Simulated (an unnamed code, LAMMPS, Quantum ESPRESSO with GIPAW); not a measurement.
# Si4Al4Na7F7O14: 23Na MQMAS, from peak positions to sites

The model is a fluorine-bearing aluminosilicate glass of 36 atoms, Si4Al4Na7F7O14, relaxed by DFT; shifts by GIPAW (PBE, against aqueous Na+), field gradients by PAW. The triple-quantum MAS spectrum is simulated at 11.7 T (131.8 MHz, spin 3/2), sheared, with both axes in ppm so that δ_F1 = δ_iso − (10/17) δ_QIS and the centre of gravity δ_F2 = δ_iso + δ_QIS.

```
ridge  atoms  δ_F1 (ppm)  δ_F2 (ppm)
    1      1       21.16      -16.02
    2      1       16.80      -33.25
    3      1       15.31        9.73
    4      1        9.91        3.08
    5      1        5.82       -8.53
    6      1        5.00      -14.62
    7      1        3.96       -5.38
```

Q: What are the isotropic shift and the quadrupolar product behind each ridge?

δ_iso = (17 δ_F1 + 10 δ_F2) / 27 and δ_QIS = (17/27)(δ_F2 − δ_F1) = −25000 (P_Q/ν0)² ppm, with P_Q = |C_Q| (1 + η²/3)^½.

```
ridge  δ_iso (ppm)  P_Q (MHz)  surroundings in the model  mean bond (Å)  bridge angle (°)
    1          7.4       4.03                      Na[5]          2.363                 -
    2         -1.7       4.68                      Na[5]          2.413                 -
    3         13.2       1.56                      Na[6]          2.405                 -
    4          7.4       1.73                      Na[5]          2.375                 -
    5          0.5       2.51                      Na[4]          2.355                 -
    6         -2.3       2.93                      Na[5]          2.468                 -
    7          0.5       2.02                      Na[6]          2.538                 -
```

The last columns come from the model and can't be read from the spectrum alone. By surroundings the 23Na shifts are Na[6]: 0.5 to 13.2; Na[5]: -2.3 to 7.4; Na[4]: 0.5 ppm. A cell this small, quenched at 50 K/ps, samples local units but gives no reliable shares of them. Strain and the lack of motion tend to raise the couplings of tetrahedral and modifier sites above measured ones. The response used a single k-point, (¼, ¼, ¼). In tests on three oxide cells of about 25 atoms that left errors of 1 to 3.5 ppm on Si and Al, under 1 ppm on B, Li and H and 5 to 12 ppm on O (r.m.s., against a shifted 2×2×2 mesh); other nuclei were not tested. Spans missed by up to 10 ppm on Si and Al and by tens of ppm on O, so none are given for anions. The reference line of 23Na has a scatter of 2.9 ppm.

Wall times in the study that this comes from, which may hold more runs than are used here (PBE, Na7Al4Si4O14F7, 36 atoms), on shared hosts:

| program | run | k-mesh | cutoff | hardware | wall time |
| --- | --- | --- | --- | --- | --- |
| unnamed code | SCF and fields at the nuclei | 2×2×2 | 420 eV | 4 threads of Intel Xeon 6975P-C (Granite Rapids) | 10 s |

Each time is that of one step. Some steps read the files of earlier runs, which need not all be listed here.

[Logs are printed without paths, hosts, clocks, repeated set-up lines and the standing remarks that a program may print on its own settings, such as how far it seeks lower states.]

[Hosts, paths, dates, database ids (printed as entryN), source tags and the programs' standing remarks are cut or masked in the printed files.]

[Where a shifted k mesh is named, it is that of the shielding runs; field gradients and relaxations by the unnamed code can have run on the unshifted mesh.]

[This study's Quantum ESPRESSO runs used a patched development version (8.0dev).]
